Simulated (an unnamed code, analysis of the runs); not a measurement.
# linear Sn-Te chain: one bond drawn out, part 2 of 3

Aim: how does the conductance of a linear Sn-Te chain fall as one bond is opened?

unnamed code; DFT PBE, plane waves, PAW; relaxation of a chain's period (the session's first sound run).

So far, conductance of the junction (G₀): step 4 (transmission between the leads, stretch of the bond -0.2 Å) 1.92; step 5 (stretch of the bond 0.3 Å) 1.81. Also conductance of the lead as this run defines it (G₀): step 3 (the perfect wire) 2.00.

## 6. Landauer integrals

This step: Landauer integrals over the computed T(E), interpolated linearly between its energies (analysis of the runs above).

Conductance and thermopower are moments of T(E) over the thermal window; sliding the window along E stands for a gate that leaves T(E) rigid.

Numbers from this step:

```
conductance at 300 K, interpolated from T(E) : 1.814 G₀
thermopower at 300 K                         : 1.768 μV/K
Lorenz number over L0                        : 0.9899
spin polarisation of the transmission        : 47.54 %
```

T(E) held rigid; rough near sharp steps of T(E). Table of conductance at 300 K by shift of the leads' level:

shift of the leads' level (eV), conductance at 300 K (G₀) and a bar from the least value:
```
    -1.65       1.46 ##############
    -1.55       1.45 ##############
    -1.40       1.20 ###########
    -1.30       0.95 #######
    -1.20       0.93 #######
    -1.10       0.93 #######
    -0.95       0.93 #######
    -0.85       0.93 #######
    -0.75       0.94 #######
    -0.65       0.94 #######
    -0.50       0.94 #######
    -0.40       0.94 #######
    -0.30       0.95 #######
    -0.15       1.54 ###############
    -0.05       1.84 ###################
     0.05       1.79 ##################
     0.15       1.78 ##################
     0.30       2.53 ############################
     0.40       2.70 ##############################
     0.50       2.69 ##############################
     0.65       2.65 #############################
     0.75       2.58 ############################
     0.85       2.29 #########################
     0.95       1.91 ####################
     1.10       1.74 ##################
     1.20       1.73 ##################
     1.30       1.62 ################
     1.40       1.21 ###########
     1.55       0.65 ###
     1.65       0.38
```

T(E) held rigid; rough near sharp steps of T(E). The thermopower at 300 K by shift of the leads' level:

shift of the leads' level (eV), thermopower at 300 K (μV/K) and a bar from the least value:
```
    -1.65        1.2 ############
    -1.55        1.1 ############
    -1.45       12.2 ###############
    -1.40       20.5 ##################
    -1.30        7.2 ##############
    -1.20        0.3 ###########
    -1.10       -0.1 ###########
    -1.05       -0.1 ###########
    -0.95       -0.1 ###########
    -0.85       -0.1 ###########
    -0.75       -0.1 ###########
    -0.65       -0.1 ###########
    -0.60       -0.1 ###########
    -0.50       -0.1 ###########
    -0.40       -0.2 ###########
    -0.30       -3.0 ##########
    -0.20      -35.7 
    -0.15      -34.0 #
    -0.05       -0.3 ###########
     0.05        1.5 ############
     0.15       -4.1 ##########
     0.20      -15.2 ######
     0.30      -13.4 #######
     0.40       -0.9 ###########
     0.50        0.5 ###########
     0.60        0.9 ############
     0.65        1.2 ############
     0.75        4.0 #############
     0.85       12.8 ###############
     0.95       12.6 ###############
     1.05        1.5 ############
     1.10        0.0 ###########
     1.20        1.7 ############
     1.30       10.8 ###############
     1.40       31.8 #####################
     1.45       34.7 ######################
     1.55       27.4 ####################
     1.65       59.4 ##############################
```

The two levels move by half the bias each and T(E) is held rigid. Table of current from the zero-bias T(E) by bias:

```
bias (V)  current from the zero-bias T(E) (μA)
   0.000                                     0
   0.100                                  14.1
   0.200                                  28.0
   0.300                                  41.5
   0.400                                  53.7
   0.500                                  65.5
   0.600                                  78.4
   0.700                                  92.2
   0.800                                   106
   0.900                                   120
   1.000                                   134
   1.100                                   148
   1.200                                   162
   1.300                                   176
   1.400                                   190
   1.500                                   204
   1.600                                   217
   1.700                                   230
   1.800                                   242
   1.900                                   254
   2.000                                   264
```

By hand, Mott's formula: S = −(π²k²T/3e) d ln T/dE, and π²k²T/3e = 7.33 μV/K × eV at 300 K. The computed T is 3.74 at -0.075 eV and 3.56 at +0.065 eV (both spins added), so d ln T/dE ≈ -0.350 per eV and S ≈ 2.57 μV/K, against 1.77 from the integrals.

The thermopower is 1.77 μV/K. The Lorenz ratio is 0.99, where the Wiedemann-Franz law gives 1. Moving the level by up to 0.1 eV either way gives -11 to 1.8 μV/K.

## 7. Transmission, stretch of the bond 0.7 Å

This step: DFT PBE, plane waves, PAW; transmission of a junction in a chain (unnamed code).

The bond is now opened by 0.7 Å, the other bonds kept.

The cell differs from the one that the last finished run ended in (c 34.095 → 34.495 Å).

input.yaml reads:

```yaml
crystal:
  lattice:
    - [7.5, 0.0, 0.0]
    - [0.0, 7.5, 0.0]
    - [0.0, 0.0, 34.4949183028]
  atoms:
    - { symbol: Sn, position: [0.5, 0.5, 0.0], spin: 0.15 }
    - { symbol: Te, position: [0.5, 0.5, 0.081642263] }
    - { symbol: Sn, position: [0.5, 0.5, 0.163284526], spin: 0.15 }
    - { symbol: Te, position: [0.5, 0.5, 0.244926789] }
    - { symbol: Sn, position: [0.5, 0.5, 0.326569052], spin: 0.15 }
    - { symbol: Te, position: [0.5, 0.5, 0.408211315] }
    - { symbol: Sn, position: [0.5, 0.5, 0.510146422], spin: 0.15 }
    - { symbol: Te, position: [0.5, 0.5, 0.591788685] }
    - { symbol: Sn, position: [0.5, 0.5, 0.673430948], spin: 0.15 }
    - { symbol: Te, position: [0.5, 0.5, 0.755073211] }
    - { symbol: Sn, position: [0.5, 0.5, 0.836715474], spin: 0.15 }
    - { symbol: Te, position: [0.5, 0.5, 0.918357737] }
magnetization:
  spin_polarized: true
kpoints:
  mp_grid: { grid: [1, 1, 4] }
scf:
  occupations: { method: fermi_dirac, width: 0.05 }
hamiltonian:
  xc: pbe
output:
  transmission:
    e_range: [-2, 2]
    de: 0.035
    kmesh: [1, 1]
    reduced_basis: true
    leads: [[10, 0]]
  dos: { projected: true, e_range: [-4, 3] }
  write_potential: true
  write_density: true
  volumetric_format: npy
```

Started as:

```
> dft run input.yaml --threads 4 --pin off --max-ram 8192MiB --backend cpu --events-out ev --progress --plain --runs-dir out
```

Run time: 3 min. Hardware: 4 threads of Arm Neoverse V1, shared host; peak memory 3.9 GiB; 11 min of CPU time.

The conductance is 1.23 G₀, with 3 spin-up and 1 spin-down channels open in the lead. The conductance is 0.68 times that of the last run that gave one. The lead's Hamiltonian steps by 104.5 meV, which the program calls too much for a lead. The largest term of the program's error estimate is 39 %.

## 8. Transmission, stretch of the bond 1.2 Å

The bond is now opened by 1.2 Å, the other bonds kept.

The cell differs from the one that the last finished run ended in (c 34.495 → 34.995 Å).

input.yaml, the sections that differ from step 7:

```yaml
crystal:
  lattice:
    - [7.5, 0.0, 0.0]
    - [0.0, 7.5, 0.0]
    - [0.0, 0.0, 34.9949183028]
  atoms:
    - { symbol: Sn, position: [0.5, 0.5, 0.0], spin: 0.15 }
    - { symbol: Te, position: [0.5, 0.5, 0.080475776] }
    - { symbol: Sn, position: [0.5, 0.5, 0.160951551], spin: 0.15 }
    - { symbol: Te, position: [0.5, 0.5, 0.241427327] }
    - { symbol: Sn, position: [0.5, 0.5, 0.321903102], spin: 0.15 }
    - { symbol: Te, position: [0.5, 0.5, 0.402378878] }
    - { symbol: Sn, position: [0.5, 0.5, 0.517145346], spin: 0.15 }
    - { symbol: Te, position: [0.5, 0.5, 0.597621122] }
    - { symbol: Sn, position: [0.5, 0.5, 0.678096898], spin: 0.15 }
    - { symbol: Te, position: [0.5, 0.5, 0.758572673] }
    - { symbol: Sn, position: [0.5, 0.5, 0.839048449], spin: 0.15 }
    - { symbol: Te, position: [0.5, 0.5, 0.919524224] }
# magnetization, kpoints, scf, hamiltonian, output: as in step 7
```

Wall time 3.3 min (4 threads); peak memory 4 GiB.

Transmission against energy, zero at the Fermi level:

```
energy (eV)  spin up  spin down
      -2.00    0.253      0.255
      -1.90    0.263      0.261
      -1.79    0.277      0.278
      -1.69    0.279      0.278
      -1.58    0.282      0.279
      -1.48    0.287      0.283
      -1.37    0.292      0.286
      -1.23    0.297      0.296
      -1.12    0.305      0.303
      -1.02    0.314      0.312
      -0.92    0.323      0.321
      -0.81    0.333      0.331
      -0.70    0.343      0.341
      -0.60    0.354      0.352
      -0.49    0.365      0.364
      -0.39    0.376      0.375
      -0.28    0.387      0.387
      -0.18    0.398      0.397
      -0.11     1.83      0.404
      -0.07     1.05      0.407
      -0.01    0.727      0.413
       0.07    0.643      0.419
       0.17    0.606      0.424
       0.28    0.603      0.463
       0.38    0.611      0.783
       0.48    0.614      0.823
       0.59    0.599      0.798
       0.69    0.550      0.754
       0.80    0.438      0.683
       0.91    0.181      0.565
       1.01    0.189      0.382
       1.11    0.227      0.406
       1.22    0.340      0.471
       1.32    0.507      0.548
       1.36    0.423      0.541
       1.47   0.0364      0.334
       1.57        0      0.124
       1.68        0     0.0380
       1.78        0     9.3e-5
       1.89        0          0
       1.99        0          0
```

The conductance is 0.583 G₀, with 3 spin-up and 1 spin-down channels open in the lead. The conductance is 0.47 times that of the last run that gave one. The lead's Hamiltonian steps by 134.0 meV, which the program calls too much for a lead. The largest term of the program's error estimate is 80 %.

## 9. Transmission, stretch of the bond 1.8 Å

The bond is now opened by 1.8 Å, the other bonds kept.

The cell differs from the one that the last finished run ended in (c 34.995 → 35.595 Å).

input.yaml reads:

```yaml
crystal:
  lattice:
    - [7.5, 0.0, 0.0]
    - [0.0, 7.5, 0.0]
    - [0.0, 0.0, 35.5949183028]
  atoms:
    - { symbol: Sn, position: [0.5, 0.5, 0.0], spin: 0.15 }
    - { symbol: Te, position: [0.5, 0.5, 0.079119249] }
    - { symbol: Sn, position: [0.5, 0.5, 0.158238497], spin: 0.15 }
    - { symbol: Te, position: [0.5, 0.5, 0.237357746] }
    - { symbol: Sn, position: [0.5, 0.5, 0.316476995], spin: 0.15 }
    - { symbol: Te, position: [0.5, 0.5, 0.395596243] }
    - { symbol: Sn, position: [0.5, 0.5, 0.525284508], spin: 0.15 }
    - { symbol: Te, position: [0.5, 0.5, 0.604403757] }
    - { symbol: Sn, position: [0.5, 0.5, 0.683523005], spin: 0.15 }
    - { symbol: Te, position: [0.5, 0.5, 0.762642254] }
    - { symbol: Sn, position: [0.5, 0.5, 0.841761503], spin: 0.15 }
    - { symbol: Te, position: [0.5, 0.5, 0.920880751] }
magnetization:
  spin_polarized: true
kpoints:
  mp_grid: { grid: [1, 1, 4] }
scf:
  occupations: { method: fermi_dirac, width: 0.05 }
hamiltonian:
  xc: pbe
output:
  transmission:
    e_range: [-2, 2]
    de: 0.035
    kmesh: [1, 1]
    reduced_basis: true
    leads: [[10, 0]]
  dos: { projected: true, e_range: [-4, 3] }
  write_potential: true
  write_density: true
  volumetric_format: npy
  elf: true
```

Wall time 3.2 min (4 threads); peak memory 4 GiB; 11 min of CPU time.

Table of transmission by energy, zero at the Fermi level:

```
energy (eV)  spin up  spin down
      -2.00   0.0614     0.0612
      -1.90   0.0659     0.0648
      -1.79   0.0695     0.0694
      -1.69   0.0736     0.0732
      -1.58   0.0764     0.0762
      -1.48   0.0784     0.0788
      -1.37   0.0814     0.0821
      -1.23   0.0856     0.0863
      -1.12   0.0889     0.0895
      -1.02   0.0923     0.0928
      -0.92   0.0960     0.0962
      -0.81    0.100     0.0999
      -0.70    0.105      0.104
      -0.60    0.110      0.109
      -0.49    0.116      0.114
      -0.39    0.122      0.120
      -0.28    0.129      0.127
      -0.18    0.146      0.135
      -0.07    0.228      0.143
      -0.04    0.235      0.146
      -0.01    0.228      0.149
       0.07    0.214      0.156
       0.17    0.209      0.169
       0.28    0.213      0.195
       0.38    0.221      0.257
       0.48    0.230      0.329
       0.59    0.236      0.297
       0.69    0.225      0.266
       0.80   0.0434      0.214
       0.91   0.0437     0.0839
       1.01   0.0423      0.101
       1.11   0.0418      0.125
       1.22   0.0473      0.146
       1.36    0.141      0.136
       1.47        0     0.0875
       1.57        0     0.0400
       1.68        0          0
       1.78        0          0
       1.89        0          0
       1.99   0.0654          0
```

The conductance is 0.187 G₀, with 3 spin-up and 1 spin-down channels open in the lead. The conductance is 0.32 times that of the last run that gave one. The lead's Hamiltonian steps by 174.8 meV, which the program calls too much for a lead. The largest term of the program's error estimate is 26 %.

## 10. Landauer integrals

This step: Landauer integrals over the computed T(E), interpolated linearly between its energies (analysis of the runs above).

Numbers from this step:

```
conductance at 300 K, interpolated from T(E) : 0.1868 G₀
thermopower at 300 K                         : -0.6258 μV/K
Lorenz number over L0                        : 0.9712
spin polarisation of the transmission        : 20.45 %
```

T(E) held rigid; rough near sharp steps of T(E). Table of conductance at 300 K by shift of the leads' level:

```
shift of the leads' level (eV)  conductance at 300 K (G₀)
                          -1.6                     0.0758
                          -1.4                     0.0808
                          -1.2                     0.0869
                          -1.0                     0.0932
                          -0.8                      0.100
                          -0.6                      0.109
                          -0.4                      0.121
                          -0.2                      0.140
                           0.0                      0.187
                           0.2                      0.193
                           0.4                      0.249
                           0.6                      0.264
                           0.8                      0.133
                           1.0                     0.0715
                           1.2                     0.0941
                           1.4                     0.0768
                           1.6                     0.0153
```

T(E) held rigid; rough near sharp steps of T(E). Thermopower at 300 K against shift of the leads' level:

```
shift of the leads' level (eV)  thermopower at 300 K (μV/K)
                         -1.65                        -2.98
                         -1.55                        -2.23
                         -1.45                        -2.54
                         -1.40                        -2.68
                         -1.30                        -2.64
                         -1.20                        -2.57
                         -1.10                        -2.56
                         -1.05                        -2.58
                         -0.95                        -2.67
                         -0.85                        -2.81
                         -0.75                        -3.00
                         -0.65                        -3.22
                         -0.60                        -3.33
                         -0.50                        -3.58
                         -0.40                        -3.84
                         -0.30                        -4.65
                         -0.20                        -11.4
                         -0.15                        -15.4
                         -0.05                        -5.89
                          0.05                        0.374
                          0.15                        -2.95
                          0.20                        -4.93
                          0.30                        -9.43
                          0.40                        -11.3
                          0.50                        -1.27
                          0.60                         5.29
                          0.65                         9.74
                          0.75                         39.7
                          0.85                         49.1
                          0.95                        0.316
                          1.05                        -9.82
                          1.10                        -10.3
                          1.20                        -9.90
                          1.30                        -4.05
                          1.40                         54.0
                          1.45                         55.4
                          1.55                         61.8
                          1.65                          143
```

The two levels move by half the bias each and T(E) is held rigid. Table of current from the zero-bias T(E) by bias:

```
bias (V)  current from the zero-bias T(E) (μA)
   0.000                                     0
   0.100                                  1.44
   0.200                                  2.85
   0.300                                  4.21
   0.400                                  5.51
   0.500                                  6.80
   0.600                                  8.10
   0.700                                  9.44
   0.800                                  10.8
   0.900                                  12.3
   1.000                                  13.8
   1.100                                  15.3
   1.200                                  16.8
   1.300                                  18.2
   1.400                                  19.5
   1.500                                  20.7
   1.600                                  21.7
   1.700                                  22.6
   1.800                                  23.3
   1.900                                  23.9
   2.000                                  24.5
```

The thermopower is -0.626 μV/K. The Lorenz ratio is 0.97, where the Wiedemann-Franz law gives 1. Moving the level by up to 0.1 eV either way gives -13 to 0.37 μV/K.

## 11. Transmission, stretch of the bond 2.5 Å

This step: DFT PBE, plane waves, PAW; transmission of a junction in a chain (unnamed code).

The bond is now opened by 2.5 Å, the other bonds kept.

The cell differs from the one that the last finished run ended in (c 35.595 → 36.295 Å).

input.yaml reads:

```yaml
crystal:
  lattice:
    - [7.5, 0.0, 0.0]
    - [0.0, 7.5, 0.0]
    - [0.0, 0.0, 36.2949183028]
  atoms:
    - { symbol: Sn, position: [0.5, 0.5, 0.0], spin: 0.15 }
    - { symbol: Te, position: [0.5, 0.5, 0.077593319] }
    - { symbol: Sn, position: [0.5, 0.5, 0.155186639], spin: 0.15 }
    - { symbol: Te, position: [0.5, 0.5, 0.232779958] }
    - { symbol: Sn, position: [0.5, 0.5, 0.310373278], spin: 0.15 }
    - { symbol: Te, position: [0.5, 0.5, 0.387966597] }
    - { symbol: Sn, position: [0.5, 0.5, 0.534440083], spin: 0.15 }
    - { symbol: Te, position: [0.5, 0.5, 0.612033403] }
    - { symbol: Sn, position: [0.5, 0.5, 0.689626722], spin: 0.15 }
    - { symbol: Te, position: [0.5, 0.5, 0.767220042] }
    - { symbol: Sn, position: [0.5, 0.5, 0.844813361], spin: 0.15 }
    - { symbol: Te, position: [0.5, 0.5, 0.922406681] }
magnetization:
  spin_polarized: true
kpoints:
  mp_grid: { grid: [1, 1, 4] }
scf:
  occupations: { method: fermi_dirac, width: 0.05 }
hamiltonian:
  xc: pbe
output:
  transmission:
    e_range: [-2, 2]
    de: 0.035
    kmesh: [1, 1]
    reduced_basis: true
    leads: [[10, 0]]
  dos: { projected: true, e_range: [-4, 3] }
  write_potential: true
  write_density: true
  volumetric_format: npy
```

The job ended after 3.4 min (4 threads; peak memory 4.1 GiB).

The conductance is 0.0445 G₀, with 3 spin-up and 1 spin-down channels open in the lead. The conductance is 0.24 times that of the last run that gave one. The lead's Hamiltonian steps by 174.4 meV, which the program calls too much for a lead. The largest term of the program's error estimate is 21 %.

[end of part 2 of 3]

[Logs are printed without paths, hosts, clocks, repeated set-up lines and the standing remarks that a program may print on its own settings, such as how far it seeks lower states.]

[Hosts, paths, dates, database ids (printed as entryN), source tags and the programs' standing remarks are cut or masked in the printed files.]
